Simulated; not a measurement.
# What other settings do to the phonons of GaSn (built on the sites of a database entry of AlSn), part 2 of 2

Aim: a phonon run on GaSn (built on the sites of a database entry of AlSn) at the usual settings, then tests of other inputs against it.

DFT PBEsol, scalar-relativistic, plane waves, norm-conserving pseudopotentials.

So far, highest frequency on the path or at a solved wavevector (cm⁻¹): step 3 (response at finite wavevector) 159.

The structure was built from a prototype and need not be the compound's stable phase.

## Step 4: Test: the unrelaxed cell

The change under test: the unrelaxed cell. Away from rest the second derivatives are not those of a minimum. Against the base run the input also has a 2×2×2 q mesh and a cap on SCF iterations.

The input, input.yaml:

```yaml
crystal:
  lattice:
    - [4.20919, 0.0, 0.0]
    - [-2.10459, 3.64526, 0.0]
    - [0.0, 0.0, 3.31558]
  atoms:
    - { symbol: Ga, position: [0.0, 0.0, 0.0] }
    - { symbol: Sn, position: [0.33333333, 0.66666667, 0.5] }
kpoints:
  mp_grid: { grid: [10, 10, 12] }
hamiltonian:
  xc: pbesol
  pseudopotentials: { kind: nc }
scf:
  occupations: { method: methfessel_paxton, width: 0.15 }
  max_iter: 100
output:
  eigenvalues: true
phonons:
  method: dfpt
  qmesh: [2, 2, 2]
  temperatures: { t_max: 1000, t_step: 50 }
  qpath:
    path:
      - [[0.0, 0.0, 0.0], [0.5, 0.0, 0.0], [0.33333333, 0.33333333, 0.0], [0.0, 0.0, 0.0], [0.0, 0.0, 0.5], [0.5, 0.0, 0.5], [0.33333333, 0.33333333, 0.5], [0.0, 0.0, 0.5]]
      - [[0.5, 0.0, 0.5], [0.5, 0.0, 0.0]]
      - [[0.33333333, 0.33333333, 0.5], [0.33333333, 0.33333333, 0.0]]
    npoints: 10
```

The run is started by

```bash
> dft run input.yaml --threads 8 --pin off --max-ram 14336MiB --backend cpu --events-out ev --progress --plain --runs-dir out
```

Numbers of over 12 decimals in the logs are rounded to 6 here.

The program printed:

```text
[...]
Crystal: 2 atoms, lattice volume = 50.873 Å³
Basis set: ecut = 1088.45545 eV, 4169 PW (Γ), exchange–correlation on 96×96×72 points (8 copies of the dense FFT grid, shifted against one another)
Bands: 18, of which v1, the nominal top of the filled ones, is band 14 counted from 1 (13 counted from 0)
Symmetry: 12 space group operations
k-points: 98 of 1200 (time reversal used)
[...]
SCF iter   1: F=—  HF=-4217.931061 eV  |F-HF|=—  |Δ(HF+E_count)|=         —  Δρ=1.79e-2  dr2=2.34e-1  ethr=3.10e-3  ⟨swp⟩=5.0  Hψ=7843  notcnv=0
[...]
SCF iter   9: F=-4217.852167 eV  HF=-4217.852167 eV  |F-HF|=0.00e0  |Δ(HF+E_count)|=  2.64e-11  S|Δr|=    0.00e0  Δρ=7.49e-8  dr2=1.37e-12  ethr=1.00e-12  ⟨swp⟩=8.1  Hψ=8945  notcnv=0
SCF 1 converged in 9 iterations: F = -4217.852167 eV  dr2 = 1.37e-12
[...]
SCF converged after 9 iterations
[...]
Free energy (F): -4217.852167 eV
[...]
Internal energy: -4217.850533 eV  (E = F + TS)
E sigma→0 (E₀):  -4217.851759 eV
Entropy (-TS):   -0.001634 eV (-0.817 meV/atom)
Fermi energy:    9.400549 eV
[...]
--- Band table (eV; the first three rows and the last of 98) ---
  k-point 0: bands = [... 10 lower, -1.3424, 8.9230, 9.3330, 9.3330, 11.9210, 12.8419, 12.8419, 15.4137]
  k-point 1: bands = [... 10 lower, -1.2442, 8.8001, 9.4385, 9.4385, 11.1448, 12.9115, 12.9115, 15.5293]
  k-point 2: bands = [... 10 lower, -0.9486, 8.0424, 9.7514, 9.7514, 10.4015, 13.1083, 13.1083, 15.7852]
  k-point 97: bands = [... 10 lower, 4.0976, 5.0631, 6.1229, 6.4362, 9.1221, 9.7155, 16.9255, 17.0571]
[...]
ASR residual: 1.389e-4 → 0.000e0 eV/Å²; symmetrization residual: 2.469e-5 eV/Å²
  ASR residual per site (eV/Å²): 1.39e-4 9.17e-5
  Γ frequencies (cm⁻¹): 0.00 0.00 0.00 96.61 128.05 128.05
--- Phonons (arbitrary-q DFPT): 4 irreducible q on the 2×2×2 mesh ---
[...]
interpolated dispersion: 93 rows × 6 modes
[...]
zero-point energy: 0.028743 eV/cell   skipped modes (ω ≤ 0): 58, of them read as no rigid motion or as one in doubt: 55 (1.361e-1 modes/cell left out, lowest -14.80 cm⁻¹)   left out of the sums: 2.28e-2 of the cell's modes: C_V's classical limit lies that fraction below 3 k_B per atom; for a crystal, a wire or a layer, F and S can be off by more, and a phonons.interpolated_qmesh denser along its periods is the remedy for the sampling
```

It took 2.8 min on 8 threads of Arm Neoverse V1, shared host; peak memory 2.8 GiB.

The run finished. A setting was moved off its sound value on purpose, so it serves as a test and not as the result.

The fault put into the input: phonons at the unrelaxed input cell.

## Step 5: Test: cold smearing 0.2 eV

The change under test: cold smearing 0.2 eV. Smearing changes how the states near the Fermi level or the gap screen a displacement. Against the base run the input also has a 2×2×2 q mesh.

input.yaml, the sections that differ from step 4:

```yaml
crystal:
  lattice:
    - [4.082125978, -2.7996e-06, 0.0]
    - [-2.0410605645, 3.5352261981, 0.0]
    - [0.0, 0.0, 3.3593572501]
  atoms:
    - { symbol: Ga, position: [0.0, 0.0, 0.0] }
    - { symbol: Sn, position: [0.3333333333, 0.6666666667, 0.5] }
scf:
  occupations: { method: cold, width: 0.2 }
# kpoints, hamiltonian, output, phonons: as in step 4
```

The program printed:

```text
[...]
Crystal: 2 atoms, lattice volume = 48.480 Å³
Basis set: ecut = 1088.45545 eV, 3883 PW (Γ), exchange–correlation on 90×90×80 points (8 copies of the dense FFT grid, shifted against one another)
Bands: 18, of which v1, the nominal top of the filled ones, is band 14 counted from 1 (13 counted from 0)
Symmetry: 12 space group operations
k-points: 98 of 1200 (time reversal used)
[...]
SCF iter   1: F=—  HF=-4217.955656 eV  |F-HF|=—  |Δ(HF+E_count)|=         —  Δρ=1.87e-2  dr2=2.32e-1  ethr=3.10e-3  ⟨swp⟩=4.7  Hψ=7771  notcnv=0
[...]
SCF iter   9: F=-4217.874852 eV  HF=-4217.874852 eV  |F-HF|=2.73e-12  |Δ(HF+E_count)|=  9.09e-12  S|Δr|=    0.00e0  Δρ=1.08e-7  dr2=2.86e-12  ethr=1.00e-12  ⟨swp⟩=8.1  Hψ=9183  notcnv=0
SCF 1 converged in 9 iterations: F = -4217.874852 eV  dr2 = 2.86e-12
[...]
SCF converged after 9 iterations
[...]
Free energy (F): -4217.874852 eV
[...]
Internal energy: -4217.876726 eV  (E = F + TS)
E sigma→0 (E₀):  -4217.875477 eV
Entropy (-TS):   0.001873 eV (0.937 meV/atom)
Fermi energy:    10.006489 eV
[...]
--- Band table (eV; the first three rows and the last of 98) ---
  k-point 0: bands = [... 10 lower, -0.9719, 10.2134, 10.3045, 10.3045, 11.9426, 13.8241, 13.8241, 15.8459]
  k-point 1: bands = [... 10 lower, -0.8762, 9.7943, 10.4075, 10.4075, 11.5570, 13.8886, 13.8886, 16.4702]
  k-point 2: bands = [... 10 lower, -0.5878, 8.4668, 10.7132, 10.7132, 11.4713, 14.0693, 14.0693, 16.7236]
  k-point 97: bands = [... 10 lower, 4.6832, 5.6024, 6.7060, 6.9161, 9.5718, 10.1814, 18.1338, 18.3141]
[...]
ASR residual: 1.293e-4 → 0.000e0 eV/Å²; symmetrization residual: 2.866e-5 eV/Å²
  ASR residual per site (eV/Å²): 1.29e-4 6.69e-5
  Γ frequencies (cm⁻¹): 0.00 0.00 0.00 116.56 149.40 149.40
--- Phonons (arbitrary-q DFPT): 4 irreducible q on the 2×2×2 mesh ---
[...]
interpolated dispersion: 93 rows × 6 modes
[...]
```

The job ended after 2.7 min (8 threads; peak memory 2.7 GiB; 21 min of CPU time).

Numbers from this step:

```
sum-rule residual before enforcement                    : 1.29e-4 eV/Å²
highest frequency on the path or at a solved wavevector : 159.6 cm⁻¹
highest optical mode at the zone centre (no LO-TO term) : 149.4 cm⁻¹
lowest optical zone-centre mode                         : 116.6 cm⁻¹
lowest mode on the q mesh (acoustic modes at Γ apart)   : 21.43 cm⁻¹
```

Frequencies (cm⁻¹) solved at each irreducible wavevector; negative means imaginary. Frequencies by wavevector, by row:

```tsv
q in reciprocal lattice units	star	mode 1	mode 2	mode 3	mode 4	mode 5	mode 6
0 0 0	1	0	0	0	116.6	149.4	149.4
0 0 -0.5	1	78.7	78.7	90.7	95.1	106.2	106.2
0 -0.5 0	3	21.4	40.2	79	85.6	131.1	149.7
0 -0.5 -0.5	3	26.2	57.7	89.4	117.1	148.2	156
```

Patterns of degenerate modes are one choice out of their space. The modes at Γ (shares of kinetic energy by element, %):

```tsv
mode	frequency (cm⁻¹)	symmetry	Ga %	Sn %
1	0.0	acoustic	37	63
2	0.0	acoustic	37	63
3	0.0	acoustic	37	63
4	116.6	A2''	63	37
5	149.4	E'	63	37
6	149.4	E'	63	37
```

With cold smearing 0.2 eV the modes at Γ move by up to 5.7 cm⁻¹.

## Step 6: Results

* highest optical mode at the zone centre (no LO-TO term), base: 144 cm⁻¹
* lowest optical zone-centre mode, base: 116 cm⁻¹
* highest optical mode at the zone centre (no LO-TO term), cold smearing 0.2 eV: 149 cm⁻¹
* lowest optical zone-centre mode, cold smearing 0.2 eV: 117 cm⁻¹

In words: Of the tests that ran, the largest move (19.5 cm⁻¹) comes with the unrelaxed cell. With the unrelaxed cell the modes at Γ move by up to 19.5 cm⁻¹, and the result is not to be trusted. With cold smearing 0.2 eV the modes at Γ move by up to 5.7 cm⁻¹. The q mesh stands for a supercell only 8.2 Å across, so branches between the solved wavevectors are rough. With no gap, or one that is small against the smearing, the frequencies hang on the k mesh and the smearing, most of all near Kohn anomalies. The phonon runs are without spin polarisation, although the cell has an odd electron count. Spin-orbit coupling is left out, which can matter for the heavy elements here. The starting cell was built on a prototype and not taken from a measurement, so the phase need not exist. These are harmonic frequencies at zero temperature: anharmonic shifts, linewidths and thermal expansion are left out.

[Logs are printed without paths, hosts, clocks, repeated set-up lines and the standing remarks that a program may print on its own settings, such as how far it seeks lower states.]

[Hosts, paths, dates, database ids (printed as entryN), source tags and the programs' standing remarks are cut or masked in the printed files.]
